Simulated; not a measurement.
# CaSnBH (built on the sites of a database entry of SrGaSnH): phonons up a ladder of methods, part 3 of 4

Wanted: the same phonon run on CaSnBH (built on the sites of a database entry of SrGaSnH) at several levels of theory.

DFT PBEsol, scalar-relativistic, plane waves, PAW (the session's first sound run).

So far, highest optical mode at the zone centre (no LO-TO term) (cm⁻¹): step 5 (phonons at this level, cutoff 420 eV, k-mesh 9×9×6, PBEsol, PAW) 2000; step 7 (LDA, PAW, cell volume -3.6 %) 2027.

The structure was built from a prototype and need not be the compound's stable phase.

In doubt: the program warns that the response may not be converged on this k-mesh (steps 9, 11, 14), which bears on the force constants and all frequencies.

## 9. Phonons at this level, cutoff 420 eV, k-mesh 9×9×6 (run 3)

Level of this step: DFT PBE, scalar-relativistic, plane waves, PAW.

Phonons at this level's own cell.

Input file input.yaml:

```yaml
crystal:
  lattice:
    - [3.9030943399, 2.7302e-06, 0.0]
    - [-1.9515495344, 3.3801774866, 0.0]
    - [0.0, 0.0, 4.9313329496]
  atoms:
    - { symbol: Ca, position: [0.0, 0.0, -0.0366193697] }
    - { symbol: B, position: [0.6666666667, 0.3333333333, 0.6477090451] }
    - { symbol: Sn, position: [0.3333333333, 0.6666666667, 0.4735665761] }
    - { symbol: H, position: [0.6666666667, 0.3333333333, 0.9046437483] }
kpoints:
  mp_grid: { grid: [9, 9, 6] }
hamiltonian:
  xc: pbe
scf:
  occupations: { method: fixed }
output:
  eigenvalues: true
phonons:
  method: dfpt
  dielectric: true
  rigid_motions: translations
```

Command:

```sh
> dft run input.yaml --threads 8 --pin off --max-ram 14336MiB --backend cpu --events-out ev --progress --plain --runs-dir out
```

Numbers of over 12 decimals in the logs are rounded to 6 here.

What it wrote:

```text
[...]
Crystal: 4 atoms, lattice volume = 65.060 Å³
Basis set: ecut = 420 eV, 1277 PW (Γ), exchange–correlation on 54×54×72 points (8 copies of the dense FFT grid, shifted against one another)
Bands: 18, of which v1, the nominal top of the filled ones, is band 14 counted from 1 (13 counted from 0)
Symmetry: 6 space group operations
k-points: 140 of 486 (irreducible under 2 space group operations, time reversal used)
[...]
optical modes at Γ + LO–TO along q̂ = [1.0000, 0.0000, 0.0000]:
      ω (cm⁻¹)  modes    IR ((D/Å)²/amu)
[...]
optical modes at Γ + LO–TO along q̂ = [0.0000, 1.0000, 0.0000]:
      ω (cm⁻¹)  modes    IR ((D/Å)²/amu)
[...]
optical modes at Γ + LO–TO along q̂ = [0.0000, 0.0000, 1.0000]:
      ω (cm⁻¹)  modes    IR ((D/Å)²/amu)
[...]
408.80      1             7.4456
        461.68      2            18.9351
        974.50      2            23.8880
       2038.35      1            28.5292
[key lines of the parts left out:]
SCF converged after 9 iterations
Free energy (F): -8013.809924 eV
Fermi energy:    8.760497 eV
```

The job ended after 41 s (8 threads of Arm Neoverse V2, shared host; peak memory 1 GiB).

The highest optical mode at the zone centre (no LO-TO term) is 2015.0 cm⁻¹, +14.6 cm⁻¹ against the base run, at a volume +4.5 % from the base. Acoustic zeros apart, the lowest mode solved is real, 163 cm⁻¹.

The log warns of the k mesh: “the force constants stand on the 9×9×6 k-mesh, whose period is 11.75 times the interband length at k = (0.0000, 0.0000, -0.5000), direct gap 2.333 eV, under 14: take them and everything formed from them as unconverged”.

## 10. Relaxation at the next level, cutoff 500 eV, k-mesh 9×9×6

The meta-GGA r2SCAN uses the kinetic energy density and often gives cells nearer experiment than a GGA. The cell is relaxed at this level first, starting from the base cell; the level goes from PBEsol, PAW to r2SCAN, PAW, with a cutoff of 500 eV.

This step: DFT r2SCAN, scalar-relativistic, plane waves, PAW.

Input file input.yaml:

```yaml
crystal:
  lattice:
    - [3.8593499208, 2.6996e-06, 0.0]
    - [-1.9296772983, 3.3422937237, 0.0]
    - [0.0, 0.0, 4.8270948958]
  atoms:
    - { symbol: Ca, position: [0.0, 0.0, -0.0352868776] }
    - { symbol: B, position: [0.6666666667, 0.3333333333, 0.6448854952] }
    - { symbol: Sn, position: [0.3333333333, 0.6666666667, 0.4711653313] }
    - { symbol: H, position: [0.6666666667, 0.3333333333, 0.9085360509] }
kpoints:
  mp_grid: { grid: [9, 9, 6] }
hamiltonian:
  xc: r2scan
scf:
  occupations: { method: fixed }
output:
  forces: true
  stress: true
  eigenvalues: true
relax:
  adjacent_minimum: "off"
  f_tol: 0.001
  max_steps: 60
  cell: { stress_tol: 0.01 }
```

What it wrote:

```text
[...]
Crystal: 4 atoms, lattice volume = 62.265 Å³
Basis set: ecut = 500 eV, 1571 PW (Γ), exchange–correlation on 120×120×144 points (64 copies of the dense FFT grid, shifted against one another)
Bands: 18, of which v1, the nominal top of the filled ones, is band 14 counted from 1 (13 counted from 0)
Symmetry: 6 space group operations
[...]
cell:  # Å, volume = 64.3268 Å³
    - [3.891406, 2.7220102381336224e-6, -6.0527167136455355e-18]
    - [-1.945705, 3.370055, 0]
    - [-7.570452732814148e-18, -4.370809983815918e-18, 4.905107]
  atoms:
[...]
- { symbol: B, position: [0.666667, 0.333333, 0.645863] }
    - { symbol: Sn, position: [0.333333, 0.666667, 0.474044] }
    - { symbol: H, position: [0.666667, 0.333333, 0.902780] }
[key lines of the parts left out:]
SCF converged after 5 iterations
Free energy (F): -8034.068869 eV
Fermi energy:    8.888871 eV
P = ⅓ Tr σ = -0.0002 GPa (-0.002 kbar)
```

Wall time 20 s (8 threads); peak memory 0.67 GiB; 2.5 min of CPU time.

Relaxation path:

| step | energy less that of the first step (eV) | largest force component (eV/Å) | pressure (GPa) | volume (Å³) |
| --- | --- | --- | --- | --- |
| 1 | 0.0000 | 0.2256 | 2.05 | 62.27 |
| 2 | 0.0223 | 0.4694 | -2.11 | 67.40 |
| 3 | -0.0137 | 0.1324 | -0.33 | 64.49 |
| 4 | -0.0150 | 0.1174 | -0.10 | 64.44 |
| 5 | -0.0156 | 0.0394 | 0.04 | 64.32 |
| 6 | -0.0156 | 0.0005 | 0.00 | 64.32 |
| 7* | -0.0159 | 0.0005 | 0.01 | 64.32 |
| 8 | -0.0159 | 0.0003 | 0.00 | 64.33 |
| 9* | -0.0159 | 0.0003 | 0.00 | 64.33 |

Relaxation steps marked * repeat the geometry before them on a plane-wave basis chosen anew for their cell, so energy and pressure can jump there. Relaxation step 2 was tried and not accepted.

Forces are held to the 6 operations that the run works with; a distortion that breaks them can't arise in this run.

| conventional cell, symmetrised | before | after | change |
| --- | --- | --- | --- |
| a (Å) | 3.859 | 3.891 | +0.8 % |
| b (Å) | 3.859 | 3.891 | +0.8 % |
| c (Å) | 4.827 | 4.905 | +1.6 % |
| volume (Å³/atom) | 15.57 | 16.08 | +3.3 % |

The atoms that moved most (Å, as changes of fractional coordinates times the final cell):

| atom | dx | dy | dz | length |
| --- | --- | --- | --- | --- |
| H4 | 0.000 | 0.000 | -0.028 | 0.028 |
| Sn3 | 0.000 | 0.000 | 0.014 | 0.014 |
| Ca1 | 0.000 | 0.000 | 0.009 | 0.009 |

Final coordinates:

```xyz
4
Lattice="3.8914 0.0000 0.0000 -1.9457 3.3701 0.0000 0.0000 0.0000 4.9051" Properties=species:S:1:pos:R:3 pbc="T T T"
Ca    0.0000    0.0000   -0.1638
B     1.9457    1.1234    3.1680
Sn    0.0000    2.2467    2.3252
H     1.9457    1.1234    4.4282
```

The volume is 16.08 Å³/atom, +3.3 % against the base level.

## 11. Phonons at this level, cutoff 500 eV, k-mesh 9×9×6

Phonons at this level's own cell.

Input file input.yaml:

```yaml
crystal:
  lattice:
    - [3.8914060713, 2.722e-06, 0.0]
    - [-1.945705393, 3.3700551532, 0.0]
    - [0.0, 0.0, 4.9051066839]
  atoms:
    - { symbol: Ca, position: [0.0, 0.0, -0.033386582] }
    - { symbol: B, position: [0.6666666667, 0.3333333333, 0.6458633498] }
    - { symbol: Sn, position: [0.3333333333, 0.6666666667, 0.4740436667] }
    - { symbol: H, position: [0.6666666667, 0.3333333333, 0.9027795652] }
kpoints:
  mp_grid: { grid: [9, 9, 6] }
hamiltonian:
  xc: r2scan
scf:
  occupations: { method: fixed }
output:
  eigenvalues: true
phonons:
  method: dfpt
  dielectric: true
  rigid_motions: translations
```

What it wrote:

```text
[...]
Crystal: 4 atoms, lattice volume = 64.327 Å³
Basis set: ecut = 500 eV, 1619 PW (Γ), exchange–correlation on 180×180×216 points (216 copies of the dense FFT grid, shifted against one another)
Bands: 18, of which v1, the nominal top of the filled ones, is band 14 counted from 1 (13 counted from 0)
Symmetry: 6 space group operations
k-points: 140 of 486 (irreducible under 2 space group operations, time reversal used)
[...]
optical modes at Γ + LO–TO along q̂ = [1.0000, 0.0000, 0.0000]:
      ω (cm⁻¹)  modes    IR ((D/Å)²/amu)
[...]
optical modes at Γ + LO–TO along q̂ = [0.0000, 1.0000, 0.0000]:
      ω (cm⁻¹)  modes    IR ((D/Å)²/amu)
[...]
optical modes at Γ + LO–TO along q̂ = [0.0000, 0.0000, 1.0000]:
      ω (cm⁻¹)  modes    IR ((D/Å)²/amu)
[...]
429.32      1             7.1099
        478.86      2            17.6095
       1013.39      2            24.2183
       2083.26      1            31.7204
[key lines of the parts left out:]
SCF converged after 9 iterations
Free energy (F): -8034.068971 eV
Fermi energy:    8.888875 eV
```

Elapsed: 2.1 min, on 8 threads; peak memory 2.5 GiB.

The highest optical mode at the zone centre (no LO-TO term) is 2054.6 cm⁻¹, +54.2 cm⁻¹ against the base run, at a volume +3.3 % from the base. Acoustic zeros apart, the lowest mode solved is real, 169 cm⁻¹.

The log warns of the k mesh: “the force constants stand on the 9×9×6 k-mesh, whose period is 11.97 times the interband length at k = (0.0000, 0.0000, -0.5000), direct gap 2.634 eV, under 14: take them and everything formed from them as unconverged”.

## 12. Relaxation at the next level, cutoff 6600 eV, k-mesh 9×9×6

PBE is the common GGA; it tends to give cells a little large. PAW datasets of another library (JTH) are used. The cell is relaxed at this level first, starting from the base cell; the level goes from PBEsol, PAW to PBE, JTH PAW, with a cutoff of 6600 eV. More than one thing changes, so a shift can't be laid on one alone.

This step: DFT PBE, scalar-relativistic, plane waves, JTH PAW.

Input file input.yaml:

```yaml
crystal:
  lattice:
    - [3.8593499208, 2.6996e-06, 0.0]
    - [-1.9296772983, 3.3422937237, 0.0]
    - [0.0, 0.0, 4.8270948958]
  atoms:
    - { symbol: Ca, position: [0.0, 0.0, -0.0352868776] }
    - { symbol: B, position: [0.6666666667, 0.3333333333, 0.6448854952] }
    - { symbol: Sn, position: [0.3333333333, 0.6666666667, 0.4711653313] }
    - { symbol: H, position: [0.6666666667, 0.3333333333, 0.9085360509] }
kpoints:
  mp_grid: { grid: [9, 9, 6] }
hamiltonian:
  xc: pbe
  pseudopotentials: { kind: paw, source: jth }
scf:
  occupations: { method: fixed }
output:
  forces: true
  stress: true
  eigenvalues: true
relax:
  adjacent_minimum: "off"
  f_tol: 0.001
  max_steps: 60
  cell: { stress_tol: 0.01 }
```

What it wrote:

```text
[...]
k-point 0: bands = [... 10 lower, 2.9602, 7.2172, 8.6819, 8.6819, 11.6044, 12.6227, 12.6227, 12.8271]
  k-point 1: bands = [... 10 lower, 2.6051, 7.5944, 8.7616, 8.7616, 11.6926, 12.3801, 12.3801, 12.7948]
  k-point 2: bands = [... 10 lower, 1.9469, 8.3101, 8.9424, 8.9424, 11.7268, 11.9891, 11.9891, 12.7050]
  k-point 61: bands = [... 10 lower, 2.3040, 4.6736, 5.7865, 7.4998, 11.1606, 12.4781, 12.9099, 13.4985]
End of that report.
Error: SIGTERM received: cancelled by the caller after 1 completed ionic steps
[key lines of the parts left out:]
Free energy (F): -8003.830595 eV
Fermi energy:    9.047409 eV
P = ⅓ Tr σ = 2.7250 GPa (27.250 kbar)
```

It took 50 s on 8 threads; peak memory 7.8 GiB.

The run was cut off at the time limit before the relaxation met all its tests.

The program's message: “cancelled by the caller after 1 completed ionic steps”

## 13. Relaxation at the next level, cutoff 1116 eV, k-mesh 9×9×6

BLYP is a GGA built for molecules and tends to give solids large cells. Norm-conserving potentials are used, which need a higher cutoff. The cell is relaxed at this level first, starting from the base cell; the level goes from PBEsol, PAW to BLYP, NC, with a cutoff of 1116 eV. More than one thing changes, so a shift can't be laid on one alone.

This step: DFT BLYP, scalar-relativistic, plane waves, norm-conserving pseudopotentials.

input.yaml: that of step 12 with these lines changed.

```diff
@@ -13,4 +13,4 @@
 hamiltonian:
-  xc: pbe
-  pseudopotentials: { kind: paw, source: jth }
+  xc: blyp
+  pseudopotentials: { kind: nc }
 scf:
```

What it wrote:

```text
[...]
Crystal: 4 atoms, lattice volume = 62.265 Å³
Basis set: ecut = 1116 eV, 5271 PW (Γ), exchange–correlation on 90×90×108 points (8 copies of the dense FFT grid, shifted against one another)
Bands: 18, of which v1, the nominal top of the filled ones, is band 14 counted from 1 (13 counted from 0)
Symmetry: 6 space group operations
[...]
cell:  # Å, volume = 68.4981 Å³
    - [3.965221, 2.773643271349059e-6, -1.7211403981937928e-17]
    - [-1.982613, 3.433981, 0]
    - [-2.1527212733561436e-17, -1.242876214413707e-17, 5.030521]
  atoms:
[...]
- { symbol: B, position: [0.666667, 0.333333, 0.651317] }
    - { symbol: Sn, position: [0.333333, 0.666667, 0.474415] }
    - { symbol: H, position: [0.666667, 0.333333, 0.901814] }
[key lines of the parts left out:]
SCF converged after 8 iterations
Free energy (F): -3352.090242 eV
Fermi energy:    8.784321 eV
P = ⅓ Tr σ = 0.0013 GPa (0.013 kbar)
```

The job ended after 51 s (8 threads; peak memory 0.79 GiB).

The volume is 17.12 Å³/atom, +10.0 % against the base level.

## 14. Phonons at this level, cutoff 1116 eV, k-mesh 9×9×6

Phonons at this level's own cell.

input.yaml, the sections that differ from step 13:

```yaml
crystal:
  lattice:
    - [3.9652210394, 2.7736e-06, 0.0]
    - [-1.9826129218, 3.433980765, 0.0]
    - [0.0, 0.0, 5.0305208425]
  atoms:
    - { symbol: Ca, position: [0.0, 0.0, -0.038246417] }
    - { symbol: B, position: [0.6666666667, 0.3333333333, 0.6513172735] }
    - { symbol: Sn, position: [0.3333333333, 0.6666666667, 0.4744148952] }
    - { symbol: H, position: [0.6666666667, 0.3333333333, 0.9018142481] }
output:
  eigenvalues: true
phonons:
  method: dfpt
  dielectric: true
  rigid_motions: translations
# kpoints, hamiltonian, scf: as in step 13
# relax: removed
```

What it wrote:

```text
[...]
Crystal: 4 atoms, lattice volume = 68.498 Å³
Basis set: ecut = 1116 eV, 5835 PW (Γ), exchange–correlation on 90×90×120 points (8 copies of the dense FFT grid, shifted against one another)
Bands: 18, of which v1, the nominal top of the filled ones, is band 14 counted from 1 (13 counted from 0)
Symmetry: 6 space group operations
k-points: 140 of 486 (irreducible under 2 space group operations, time reversal used)
[...]
optical modes at Γ + LO–TO along q̂ = [1.0000, 0.0000, 0.0000]:
      ω (cm⁻¹)  modes    IR ((D/Å)²/amu)
[...]
optical modes at Γ + LO–TO along q̂ = [0.0000, 1.0000, 0.0000]:
      ω (cm⁻¹)  modes    IR ((D/Å)²/amu)
[...]
optical modes at Γ + LO–TO along q̂ = [0.0000, 0.0000, 1.0000]:
      ω (cm⁻¹)  modes    IR ((D/Å)²/amu)
[...]
409.21      1             8.5646
        428.85      2            19.5274
        917.37      2            26.5712
       2040.80      1            31.5871
[key lines of the parts left out:]
SCF converged after 10 iterations
Free energy (F): -3352.090242 eV
Fermi energy:    8.784319 eV
```

Wall time 2.3 min (8 threads); peak memory 3.3 GiB; 18 min of CPU time.

Without the LO-TO term. Patterns of degenerate modes are one choice out of their space. Modes at Γ, with each element's share of the kinetic energy:

| mode | frequency (cm⁻¹) | symmetry | Ca % | B % | Sn % | H % |
| --- | --- | --- | --- | --- | --- | --- |
| 1 | 0.0 | acoustic | 23 | 6 | 70 | 1 |
| 2 | 0.0 | acoustic | 23 | 6 | 70 | 1 |
| 3 | 0.0 | acoustic | 23 | 6 | 70 | 1 |
| 4 | 147.1 | E | 74 | 0 | 26 | 0 |
| 5 | 147.1 | E | 74 | 0 | 26 | 0 |
| 6 | 191.2 | A1 | 76 | 2 | 21 | 0 |
| 7 | 375.0 | A1 | 0 | 83 | 10 | 7 |
| 8 | 428.9 | E | 2 | 91 | 5 | 2 |
| 9 | 428.9 | E | 2 | 91 | 5 | 2 |
| 10 | 917.4 | E | 0 | 2 | 0 | 97 |
| 11 | 917.4 | E | 0 | 2 | 0 | 97 |
| 12 | 2015.1 | A1 | 0 | 8 | 0 | 92 |

The highest optical mode at the zone centre (no LO-TO term) is 2015.1 cm⁻¹, +14.7 cm⁻¹ against the base run, at a volume +10.0 % from the base. Acoustic zeros apart, the lowest mode solved is real, 147 cm⁻¹.

The log warns of the k mesh: “the force constants stand on the 9×9×6 k-mesh, whose period is 11.30 times the interband length at k = (0.0000, 0.0000, -0.5000), direct gap 2.045 eV, under 14: take them and everything formed from them as unconverged”.

(Part 3 of 4 ends here.)

[Logs are printed without paths, hosts, clocks, repeated set-up lines and the standing remarks that a program may print on its own settings, such as how far it seeks lower states.]

[Hosts, paths, dates, database ids (printed as entryN), source tags and the programs' standing remarks are cut or masked in the printed files.]
